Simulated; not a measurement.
# Simulated STM of Ni(111)-(√3×√3)R30°-Sn surface alloy, part 2 of 3

What would an STM show on Ni(111)-(√3×√3)R30°-Sn surface alloy at several biases?

Plane-wave DFT, LDA, built-in PAW (the session's first sound run).

So far, work function, upper face (eV): step 2 (relaxing the slab) 4.74.

### Step 3. Images and spectra

This step: plane-wave DFT, LDA, built-in PAW; Tersoff-Hamann images.

In the Tersoff-Hamann model the current follows the density of the states between the Fermi level and the bias, at the tip's place. That density is a faint tail, so the mesh is dense, empty bands are added and converged tightly, and narrow windows give the spectrum.

Input file input.yaml:

```yaml
crystal:
  lattice:
    - [4.3111019473, 0.0, 0.0]
    - [2.1555509736, 3.7335238047, 0.0]
    - [0.0, 0.0, 23.6368188426]
  atoms:
    - { symbol: Ni, position: [0.0, 0.0, 0.359608459], spin: 0.7 }
    - { symbol: Ni, position: [0.3333333333, 0.3333333333, 0.359608459], spin: 0.7 }
    - { symbol: Ni, position: [0.6666666667, 0.6666666667, 0.359608459], spin: 0.7 }
    - { symbol: Ni, position: [1.7e-09, 0.6666666667, 0.4455875817], spin: 0.7 }
    - { symbol: Ni, position: [0.3333333317, 1.7e-09, 0.4455875817], spin: 0.7 }
    - { symbol: Ni, position: [0.6666666667, 0.3333333317, 0.4455875817], spin: 0.7 }
    - { symbol: Ni, position: [-0.0006517505, 0.3339850838, 0.5273201261], spin: 0.7 }
    - { symbol: Ni, position: [0.3339850838, 0.6666666667, 0.5273201261], spin: 0.7 }
    - { symbol: Ni, position: [0.6666666667, -0.0006517505, 0.5273201261], spin: 0.7 }
    - { symbol: Ni, position: [0.0, 0.0, 0.6091304965], spin: 0.7 }
    - { symbol: Ni, position: [0.3333333333, 0.3333333333, 0.6091304965], spin: 0.7 }
    - { symbol: Sn, position: [0.6666666667, 0.6666666667, 0.6276089974] }
magnetization:
  spin_polarized: true
kpoints:
  mp_grid: { grid: [18, 18, 1] }
hamiltonian:
  xc: lda
scf:
  occupations: { method: fermi_dirac, width: 0.05 }
  convergence: { dr2_threshold: 1.0e-09 }
  n_extra_bands: 25
efield:
  axis: 3
  dipole_correction: true
  ramp_position: 0.97
  ramp_width: 0.06
output:
  band_densities:
    - { e_range: [-0.3, 0] }
    - { e_range: [-1.0, 0] }
    - { e_range: [-2.0, 0] }
    - { e_range: [0, 0.3] }
    - { e_range: [0, 1.0] }
    - { e_range: [0, 2.0] }
    - { e_range: [-2.0, -1.8] }
    - { e_range: [-1.8, -1.6] }
    - { e_range: [-1.6, -1.4] }
    - { e_range: [-1.4, -1.2] }
    - { e_range: [-1.2, -1.0] }
    - { e_range: [-1.0, -0.8] }
    - { e_range: [-0.8, -0.6] }
    - { e_range: [-0.6, -0.4] }
    - { e_range: [-0.4, -0.2] }
    - { e_range: [-0.2, 0.0] }
    - { e_range: [0.0, 0.2] }
    - { e_range: [0.2, 0.4] }
    - { e_range: [0.4, 0.6] }
    - { e_range: [0.6, 0.8] }
    - { e_range: [0.8, 1.0] }
    - { e_range: [1.0, 1.2] }
    - { e_range: [1.2, 1.4] }
    - { e_range: [1.4, 1.6] }
    - { e_range: [1.6, 1.8] }
    - { e_range: [1.8, 2.0] }
  band_residual_tolerance: 0.0001
  dos: { projected: true, e_range: [-5, 4] }
  write_potential: true
  write_density: true
  volumetric_format: npy
```

Run with:

```bash
$ dft run input.yaml --threads 4 --pin off --max-ram 12288MiB --backend cpu --events-out ev --progress --plain --runs-dir out
```

Numbers of over 12 decimals in the logs are rounded to 6 here.

Output:

```text
Warning: the band count 131 (scf.n_extra_bands) hosts the net moment |M| = 7.7000 μB (N_el = 212) but caps the reachable moment at 2·n_bands − N_el = 50.0000 μB, below the 132 bands that the automatic rule leaves for it — a moment growing past the seed, or the majority channel's smearing tail, pins there with fewer empty majority states than that count leaves; raise or omit scf.n_extra_bands unless the cap is intended
[...]
Crystal: 12 atoms, lattice volume = 380.449 Å³
Basis set: ecut = 420 eV, 7345 PW (Γ)
Bands: 131, of which v1, the nominal top of the filled ones, is band 106 counted from 1 (105 counted from 0)
Symmetry: 6 space group operations
k-points: 37 of 324 (time reversal used)
[...]
Starting moments: Σ|m| = 7.7 μB on 11 of 12 sites
[...]
SCF iter   1: F=—  HF=-69372.111410 eV  |F-HF|=—  |Δ(HF+E_count)|=         —  Δρ=3.76e-2 (↑1.95e-2 ↓3.76e-2)  dr2=1.17e1  dr2_m=1.46e0  M=7.738 μB ∫|m|=8.198 μB  β_m=1.00  ethr=3.10e-3  p=-0.000 e·Å  D=-2.46e-6 V/Å  ΔV_dip=0.00 eV  dr2_dipole=1.39e-1  V_vac-E_F(+/−)=7.43/7.43 eV  ⟨swp⟩=10.2  Hψ=51755  notcnv=0  defer=508
[...]
SCF iter  19: F=-69383.425514 eV  HF=-69383.425514 eV  |F-HF|=3.64e-10  |Δ(HF+E_count)|=   1.23e-8  Δρ=6.40e-8 (↑3.80e-8 ↓6.40e-8)  dr2=3.58e-11  dr2_m=7.64e-13  M=5.435 μB ∫|m|=6.081 μB  ethr=1.00e-12  p=0.063 e·Å  D=2.97e-2 V/Å  ΔV_dip=-0.70 eV  dr2_dipole=5.74e-12  V_vac-E_F(+/−)=4.74/5.44 eV  ⟨swp⟩=4.6  Hψ=26051  notcnv=0
SCF 1 converged in 19 iterations: F = -69383.425514 eV  dr2 = 3.58e-11
[...]
SCF converged after 19 iterations
Magnetization: 5.4349 μB (108.7175 up, 103.2825 down)
Absolute magnetization: 6.0863 μB (∫|ρ↑−ρ↓|, with the PAW one-centre terms)
[...]
Per-site moments (μB) at R_I (Å): [(0.676857, 1.026719), (0.676857, 1.026719), (0.714472, 1.026719), (0.670208, 0.992855), (0.670208, 0.992855), (0.670208, 0.992855), (0.481662, 0.992855), (0.481662, 0.992855), (0.481662, 0.992855), (0.097636, 0.994155), (0.097636, 0.994155), (-0.0056525, 1.042407)]
Free energy (F): -69383.425514 eV
[...]
Internal energy: -69383.261893 eV  (E = F + TS)
E sigma→0 (E₀):  -69383.343703 eV
Entropy (-TS):   -0.163620 eV (-13.635 meV/atom)
Fermi energy:    3.159355 eV
Dipole field:    D = 0.029747 V/Å  (p = 0.062543 e·Å, saw-weighted, corrected)
Work function:   Φ+ = 4.7394 eV   Φ− = 5.4425 eV
[...]
--- Band table (eV; the first three rows and the last of 74) ---
  k-point 0 ↑: bands = [... 102 lower, 2.5111, 2.5308, 2.5308, 2.6962, 2.6962, 2.7254, 3.1020, 6.4762, ... 21 higher]
  k-point 1 ↑: bands = [... 102 lower, 2.5134, 2.5289, 2.5455, 2.6811, 2.6998, 2.7279, 3.2873, 5.9582, ... 21 higher]
  k-point 2 ↑: bands = [... 102 lower, 2.5258, 2.5548, 2.5882, 2.6961, 2.7287, 2.7605, 3.6337, 5.1837, ... 21 higher]
  k-point 36 ↓: bands = [... 102 lower, 2.9514, 3.0230, 3.0989, 3.0989, 3.1233, 3.3006, 3.3006, 3.3722, ... 21 higher]
--- Band densities, each state counted as filled ---
  window                                       electrons  max residual (eV)  cut levels
  e_range: [-0.3, 0]                 1.129630 + 4.657407             2.6e-6           0
  e_range: [-1, 0]                 13.762346 + 15.141975             2.6e-6           0
  e_range: [-2, 0]                 27.876543 + 29.950617             2.6e-6           0
  e_range: [0, 0.3]                  0.722222 + 4.725309             8.7e-6           0
  e_range: [0, 1]                    2.253086 + 6.975309             4.8e-5           0
  e_range: [0, 2]                    4.138889 + 9.166667             4.8e-5           0
  e_range: [-2, -1.8]                3.219136 + 2.623457             2.5e-6           0
  e_range: [-1.8, -1.6]              2.228395 + 3.648148             2.5e-6           0
  e_range: [-1.6, -1.4]              2.703704 + 3.364198             2.5e-6           0
  e_range: [-1.4, -1.2]              3.188272 + 2.750000             2.3e-6           0
  e_range: [-1.2, -1]                2.774691 + 2.422840             2.4e-6           0
  e_range: [-1, -0.8]                3.367284 + 2.287037             2.4e-6           0
  e_range: [-0.8, -0.6]              4.259259 + 3.219136             2.5e-6           0
  e_range: [-0.6, -0.4]              3.925926 + 3.305556             2.1e-6           0
  e_range: [-0.4, -0.2]              1.432099 + 2.956790             2.3e-6           0
  e_range: [-0.2, 0]                 0.777778 + 3.373457             2.6e-6           0
  e_range: [0, 0.2]                  0.481481 + 3.293210             7.5e-6           0
  e_range: [0.2, 0.4]                0.586420 + 1.975309             8.7e-6           0
  e_range: [0.4, 0.6]                0.370370 + 0.657407             4.4e-5           0
  e_range: [0.6, 0.8]                0.444444 + 0.549383             4.8e-5           0
  e_range: [0.8, 1]                  0.370370 + 0.500000             4.3e-5           0
  e_range: [1, 1.2]                  0.546296 + 0.500000             4.7e-5           0
  e_range: [1.2, 1.4]                0.305556 + 0.453704             4.6e-5           0
  e_range: [1.4, 1.6]                0.444444 + 0.444444             4.6e-5           0
  e_range: [1.6, 1.8]                0.265432 + 0.527778             4.7e-5           0
  e_range: [1.8, 2]                  0.324074 + 0.265432             4.1e-5           0
```

Wall time 5.3 min (4 threads of Intel Xeon Platinum 8259CL at 2.50GHz (Skylake/Cascade Lake), shared host); peak memory 4.1 GiB; 20 min of CPU time.

Numbers from this step:

| Item | Value |
| --- | --- |
| energy at zero smearing | -69383.3437 eV |
| total moment | 5.435 μB |
| work function, upper face | 4.739 eV |
| work function, lower face | 5.443 eV |
| dipole along the normal | 0.06254 e·Å |
| decay constant at -0.3 V | 1.256 Å⁻¹ |
| decay constant at -1 V | 1.273 Å⁻¹ |
| decay constant at -2 V | 1.295 Å⁻¹ |
| decay constant at +0.3 V | 1.203 Å⁻¹ |
| decay constant at +1 V | 1.170 Å⁻¹ |
| decay constant at +2 V | 1.125 Å⁻¹ |
| step between the vacuum levels | -0.7031 eV |

Tip height over the top atom over a1 and a2. Constant current at the density 2.003e-05 e/Å^3, sample bias +0.3 V.

Ten even steps from '0' (3.42 Å) to '9' (3.63 Å), each cell a mean:
```
000001122334455555554432211000
000001122344556666665544321100
000001123345567777777655432211
100001122345667888888776544321
110000122345677889999887655432
211000112345667899999998766543
321100112234567889999999876543
321100011233456789999999887654
432110001123455678899999987665
432110000112345567888999887765
432211000011234456778888887765
433211000000122345566777777655
432211000000011233455666666554
332211000000001122334455555544
322111000000000011223334444433
221110000000000001112222333332
111110000000000000011111222222
111000000000000000000011111111
000000001111111111100000000000
000000111112222222111100000000
000000111222333333222111000000
000001112233344444333221100000
```
Columns: a1 from 0 to 0.967; rows upwards: a2 from 0 to 0.967.

Tip height over the top atom over a1 and a2. Constant current at the density 1.580e-05 e/Å^3, sample bias -0.3 V.

Ten even steps from '0' (3.44 Å) to '9' (3.61 Å), each cell a mean:
```
000000112233445555544332110000
000000112334556666655443221100
000000112344566777776654432110
000000112345567788888766543221
100000112345567889998887654322
110000011234567889999988765432
211000011234567789999998876543
321000001123456788999999887654
322100000112345678899999887654
432110000012234567788999887655
432110000001223456677888877655
432110000000112334566777776654
332110000000011223445566666554
322110000000000112234445555443
221110000000000001122333333333
211100000000000000011122222222
111000000000000000000111111111
000000000000000000000000011111
000000000001111110000000000000
000000001111122111110000000000
000000011122222222221110000000
000000111223333433332211100000
```
Columns: a1 from 0 to 0.967; rows upwards: a2 from 0 to 0.967.

Tip height over the top atom over a1 and a2. Constant current at the density 1.620e-05 e/Å^3, sample bias -0.3 V, tip polarisation 0.4 along the up spin.

Ten even steps from '_' (3.43 Å) to '@' (3.63 Å), each cell a mean:
```
____________....::----====++++++++++++====----::::....______
__________....::::--====++++************++++==----::....____
____________..::::--==++++****##########****++++==--::::..__
____________..::::--==++****##%%%%%%%%%%%%####**++==----::..
..__________....::--==++****##%%%%@@@@@@%%%%%%##**++==----::
::..________....::--====++**##%%%%@@@@@@@@@@%%%%##**++==----
::::..________....::--==++**##%%%%@@@@@@@@@@@@@@%%##**++==--
--::....________..::::--==++**##%%@@@@@@@@@@@@@@%%%%##**++==
----::..__________..::----==++**##%%%%@@@@@@@@@@%%%%##**++==
==--::....__________..::----==++**##%%%%%%@@@@@@%%%%##****++
==--::....__________....::----==++**####%%%%%%%%%%%%##****++
==--::::..______________....::--====++****##########****++++
==--::::....______________....::----==++++************++++==
----::....__________________......::----====++++++++++++====
--::::....______________________......::::------========----
::::......__________________________......::::::--------::::
........________________________________..........::::::::..
....____________________________________________............
____________________................________________________
______________..........::::::::::........__________________
____________......::::::::--------::::::......______________
____________....::::------==========------::::....__________
```
Columns: a1 from 0 to 0.967; rows upwards: a2 from 0 to 0.967.

Tip height over the top atom over a1 and a2. Constant current at the density 8.692e-05 e/Å^3, sample bias -2 V.

Ten even steps from '0' (3.486 Å) to '9' (3.537 Å), each cell a mean:
```
000000011223344444433221110000
000000011233445555554432211000
000000011234456666666543321100
000000011234556778877665432211
000000011234567788888876543221
100000001223456789999987654322
110000001123456789999998765432
210000000112345678999999876543
221000000012234567899999876543
321100000001223456788888877654
321100000001122345667777776654
321100000000011233455666666544
321100000000001122334555555443
221100000000000111223344444333
211100000000000000111222333322
110000000000000000001111222221
100000000000000000000000111111
000000000000000000000000000000
000000000000000000000000000000
000000000011111111000000000000
000000000111222222111000000000
000000001122223333221111000000
```
Columns: a1 from 0 to 0.967; rows upwards: a2 from 0 to 0.967.

Density over a1 and a2. Constant height 3.5 Å over the top atom, sample bias -1 V.

Values in units of 1e-5 e/Å³, 12 rows by 16 columns, each cell a mean:
```
4.3 4.3 4.4 4.4 4.5 4.6 4.7 4.8 4.9 4.9 4.8 4.7 4.6 4.5 4.4 4.4
4.4 4.3 4.4 4.4 4.5 4.7 4.8 5.0 5.1 5.1 5.1 5.0 4.8 4.6 4.5 4.4
4.4 4.3 4.3 4.4 4.5 4.6 4.9 5.1 5.3 5.4 5.4 5.3 5.1 4.9 4.7 4.5
4.5 4.4 4.3 4.3 4.4 4.6 4.8 5.0 5.2 5.4 5.5 5.5 5.3 5.1 4.9 4.7
4.6 4.4 4.3 4.3 4.3 4.4 4.6 4.8 5.1 5.3 5.4 5.5 5.4 5.2 5.0 4.8
4.6 4.5 4.4 4.3 4.3 4.4 4.5 4.6 4.8 5.0 5.2 5.3 5.3 5.2 5.0 4.8
4.6 4.5 4.4 4.4 4.3 4.3 4.4 4.5 4.6 4.7 4.9 5.0 5.0 5.0 4.9 4.8
4.5 4.5 4.4 4.4 4.3 4.3 4.4 4.4 4.4 4.5 4.6 4.7 4.8 4.8 4.7 4.6
4.4 4.4 4.3 4.3 4.3 4.3 4.3 4.3 4.3 4.4 4.4 4.4 4.5 4.5 4.5 4.5
4.4 4.3 4.3 4.3 4.3 4.4 4.4 4.4 4.3 4.3 4.3 4.3 4.4 4.4 4.4 4.4
4.3 4.3 4.3 4.3 4.4 4.4 4.4 4.5 4.4 4.4 4.4 4.3 4.3 4.3 4.4 4.4
4.3 4.3 4.4 4.4 4.4 4.5 4.6 4.6 4.6 4.6 4.5 4.4 4.4 4.4 4.3 4.3
```
Columns: a1 from 0 to 0.967; rows upwards: a2 from 0 to 0.967.

Table of local density of states 4 A over the top atom by energy, zero at the Fermi level; values in e/(Å³ eV):

```csv
energy (eV),mean over the cell,over Sn (atom 12),over Ni (atom 10)
-1.90,7.5e-6,8.6e-6,6.8e-6
-1.70,7.9e-6,9.4e-6,7.0e-6
-1.50,9.2e-6,9.3e-6,9.1e-6
-1.30,1.5e-5,1.3e-5,1.5e-5
-1.10,1.6e-5,1.3e-5,1.7e-5
-0.90,8.7e-6,8.4e-6,8.9e-6
-0.70,1.3e-5,1.3e-5,1.3e-5
-0.50,1.4e-5,1.6e-5,1.4e-5
-0.30,1.2e-5,1.5e-5,1.1e-5
-0.10,1.7e-5,2.2e-5,1.4e-5
0.10,1.8e-5,2.4e-5,1.5e-5
0.30,2.5e-5,3.3e-5,2.2e-5
0.50,2.5e-5,3.4e-5,2.2e-5
0.70,3.0e-5,4.3e-5,2.4e-5
0.90,3.4e-5,4.7e-5,2.8e-5
1.10,4.9e-5,7.8e-5,3.7e-5
1.30,4.6e-5,7.9e-5,3.2e-5
1.50,6.2e-5,1.1e-4,4.1e-5
1.70,4.7e-5,8.9e-5,2.7e-5
1.90,4.4e-5,7.7e-5,2.9e-5
```

Spin polarisation of the vacuum states at 4 A against energy, zero at the Fermi level:

```csv
energy (eV),mean over the cell,over Sn (atom 12),over Ni (atom 10)
-1.90,0.0344,0.0204,0.0447
-1.70,-0.474,-0.510,-0.456
-1.50,0.260,0.231,0.277
-1.30,0.325,0.263,0.349
-1.10,-0.385,-0.415,-0.374
-0.90,0.0850,0.0390,0.110
-0.70,0.122,0.177,0.0980
-0.50,-0.210,-0.199,-0.206
-0.30,-0.190,-0.107,-0.241
-0.10,0.135,0.243,0.0585
0.10,0.0689,0.0499,0.0787
0.30,0.131,-0.0108,0.224
0.50,0.143,0.176,0.119
0.70,0.00543,0.140,-0.105
0.90,-0.176,-0.224,-0.138
1.10,0.190,0.134,0.242
1.30,-0.0436,0.128,-0.233
1.50,0.0461,0.0614,0.0231
1.70,-0.391,-0.325,-0.477
1.90,-0.204,-0.432,0.0637
```

States from -2 to 0 eV. The planar mean of the window's density by height over the top atom:

```csv
height over the top atom (Å),planar mean of the window's density (e/Å³)
1.50,0.0108
1.75,0.00626
2.00,0.00354
2.25,0.00197
2.50,0.00107
2.75,5.8e-4
3.00,3.1e-4
3.25,1.6e-4
3.50,8.7e-5
3.75,4.6e-5
4.00,2.4e-5
4.25,1.2e-5
4.50,6.5e-6
4.75,3.4e-6
5.00,1.8e-6
5.25,9.1e-7
5.50,4.7e-7
5.75,2.5e-7
6.00,1.3e-7
6.25,6.7e-8
6.50,3.5e-8
6.75,1.8e-8
7.00,9.7e-9
```

Projected DOS per atom over height of the atomic layer and energy from the Fermi level. Layers: Ni3 Ni3 Ni3 Ni2Sn from below.

Ten even steps from '_' (0.11 states/eV) to '@' (3.55 states/eV), each cell a mean:
```
________
________
________
________
________
________
________
______..
..__....
++++==..
++++**++
@@%%##**
%%++++==
@@****==
%%**++**
******==
--==++==
--====--
::====..
..==--..
..::::__
__....__
```
Columns: height of the atomic layer (Å) from 8.5 to 14.5; rows upwards: energy from the Fermi level (eV) from -4.97 to 3.92.

Site moment by atom:

```csv
atom,site moment (μB)
Ni1,0.677
Ni2,0.677
Ni3,0.714
Ni4,0.670
Ni5,0.670
Ni6,0.670
Ni7,0.482
Ni8,0.482
Ni9,0.482
Ni10,0.098
Ni11,0.098
Sn12,-0.006
```

Spin density in the ca plane at fractional y = 0.667, with atoms of Ni and Sn within 0.2 Å of it.

Ten even steps from '0' (0.0 e/Å³) to '9' (2.2 e/Å³), each cell a mean:
```
00000000003410000000000000000000000000000000
00000000000000000000000000000000000000000000
00001320000000000000000000000000000000000000
00002950000000000000000000000000000000000000
00001210000000000000000000000000000000000000
00000000000000000000000000000000000000000000
00000000000000014200000000000000000000000000
00000000000000015200000000000000000000000000
00000000000000000000000000000000000000000000
00000000000100000000000000000000000000000000
00000000004820000000000000000000000000000000
```
Columns run along c (16.0 Å, from fractional 0.28 to 0.96 of the cell), rows up along a (4.3 Å). Atoms in or near the plane, at fractional coordinates: Ni at (0.36, 0.67), Ni at (0.45, 0.00), Ni at (0.53, 0.33), Sn at (0.63, 0.67).

Band density in the ca plane at fractional y = 0.667, with atoms of Ni and Sn within 0.2 Å of it.

Ten steps, logarithmic in the rise over the least value, from '0' (0.0 Å⁻³) to '9' (1.5 Å⁻³), each cell a mean:
```
00000000037862000000000000000000000000000000
00012321013331000000000000000000000000000000
00135763100000000000000000000000000000000000
00247985100000000000000000000000000000000000
00135763000000011100000000000000000000000000
00011221000000135310000000000000000000000000
00000000000000269731000000000000000000000000
00000000000000369741000000000000000000000000
00000000011110135420000000000000000000000000
00000000035641001100000000000000000000000000
00000000048962000000000000000000000000000000
```
Columns run along c (16.0 Å, from fractional 0.28 to 0.96 of the cell), rows up along a (4.3 Å). Atoms in or near the plane, at fractional coordinates: Ni at (0.36, 0.67), Ni at (0.45, 0.00), Ni at (0.53, 0.33), Sn at (0.63, 0.67).

Band density in the ca plane at fractional y = 0.667, with atoms of Ni and Sn within 0.2 Å of it.

Ten steps, logarithmic in the rise over the least value, from '0' (0.0 Å⁻³) to '9' (7.0 Å⁻³), each cell a mean:
```
00000000137852000000000000000000000000000000
00012321013321000000000000000000000000000000
00135763100000000000000000000000000000000000
00137984100000000000000000000000000000000000
00125763000000011000000000000000000000000000
00011221000000134320000000000000000000000000
00000000000000269731000000000000000000000000
00000000000000269730000000000000000000000000
00000000011110135520000000000000000000000000
00000000025641001100000000000000000000000000
00000000148962000000000000000000000000000000
```
Columns run along c (16.0 Å, from fractional 0.28 to 0.96 of the cell), rows up along a (4.3 Å). Atoms in or near the plane, at fractional coordinates: Ni at (0.36, 0.67), Ni at (0.45, 0.00), Ni at (0.53, 0.33), Sn at (0.63, 0.67).

By hand: a state at energy E under a flat barrier decays with κ = 0.512 √(barrier in eV) Å⁻¹. For the window at +0.3 V the mean barrier is 4.74 − (+0.15) = 4.59 eV, so κ = 1.10 Å⁻¹ for states at the zone centre; the fit gives 1.20 Å⁻¹. It is larger, as for states with momentum along the surface, which decay faster.

Over the biases and setpoints the corrugation runs from 0.052 to 0.42 Å.

(Part 2 of 3 ends here.)

[Logs are printed without paths, hosts, clocks, repeated set-up lines and the standing remarks that a program may print on its own settings, such as how far it seeks lower states.]

[Hosts, paths, dates, database ids (printed as entryN), source tags and the programs' standing remarks are cut or masked in the printed files.]
